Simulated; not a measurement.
Records of electronic-structure calculations.

**CuRhSeO (built on the sites of a database entry of CuRhO2): from the cell to its phonons**

Symmetry: R3m, No. 160, trigonal system. The conventional cell has a = 3.413 Å, b = 3.413 Å, c = 18.850 Å, α = 90.00°, β = 90.00°, γ = 120.00°. Nearest to Cu lie 1 O at 1.79 Å and 1 Se at 2.23 Å. Nearest to Rh lie 3 O at 2.22 Å and 3 Se at 2.33 Å. O has 1 Cu at 1.79 Å and 3 Rh at 2.22 Å nearest. Nearest to Se lie 1 Cu at 2.23 Å and 3 Rh at 2.33 Å. Farther neighbours and most contacts between anions are not listed.

```xyz
4
Lattice="1.7064 0.9852 6.2832 -1.7064 0.9852 6.2832 0.0000 -1.9704 6.2832" Properties=species:S:1:pos:R:3 pbc="T T T"
Cu    0.0000    0.0000    0.1927
Rh    0.0000    0.0000    9.2853
O     0.0000    0.0000    1.9841
Se    0.0000    0.0000   16.8125
```

```
method                                                  : DFT PBEsol, scalar-relativistic, plane waves, PAW
program                                                 : unnamed code
settings of one run                                     : cutoff 420 eV, 9×9×9 k-mesh, fixed occupations
cost                                                    : 4 runs, 14 min in all on 8 threads of AMD EPYC 7R43, shared host (the runs of this entry)
notes                                                   : The structure was built from a prototype and need not be the compound’s stable phase. The program’s warnings: field response mesh resolution. With the field response the log warns that the k mesh is coarse for the force constants too, so the frequencies may not be converged. The starting cell was built on a prototype and not taken from a measurement, so the phase need not exist. With the macroscopic field of the longitudinal modes the top of the zone-centre spectrum lies at 660 cm⁻¹, against 649 cm⁻¹ without it. Averaged over orientations, the strongest Raman line at 532 nm and 300 K is at 332 cm⁻¹, among the modes without the field; their longitudinal partners can be Raman active too. The tensors are the static, non-resonant ones, while 532 nm light (2.33 eV) lies above the computed gap. These are harmonic frequencies at zero temperature: anharmonic shifts, linewidths and thermal expansion are left out.
space group after relaxation (within 0.01 Å)            : R3m
volume per atom                                         : 15.8 Å³
gap on the k-mesh                                       : 0.753 eV
highest optical mode at the zone centre (no LO-TO term) : 649 cm⁻¹
top of the zone-centre spectrum with the field          : 660 cm⁻¹
lowest optical zone-centre mode                         : 102 cm⁻¹
mean high-frequency dielectric constant                 : 14.4
mean static dielectric constant                         : 18.6
largest Born charge (third of the trace)                : -2.56 e
imaginary modes at Γ (the only wavevector solved)       : none
```

The structure is stable against zone-centre distortions, since no mode there is imaginary; other wavevectors were not solved, so zone-boundary instabilities are untested. Without the field, the optical modes at Γ span 102 to 649 cm⁻¹.

[Logs are printed without paths, hosts, clocks, repeated set-up lines and the standing remarks that a program may print on its own settings, such as how far it seeks lower states.]

[Hosts, paths, dates, database ids (printed as entryN), source tags and the programs' standing remarks are cut or masked in the printed files.]
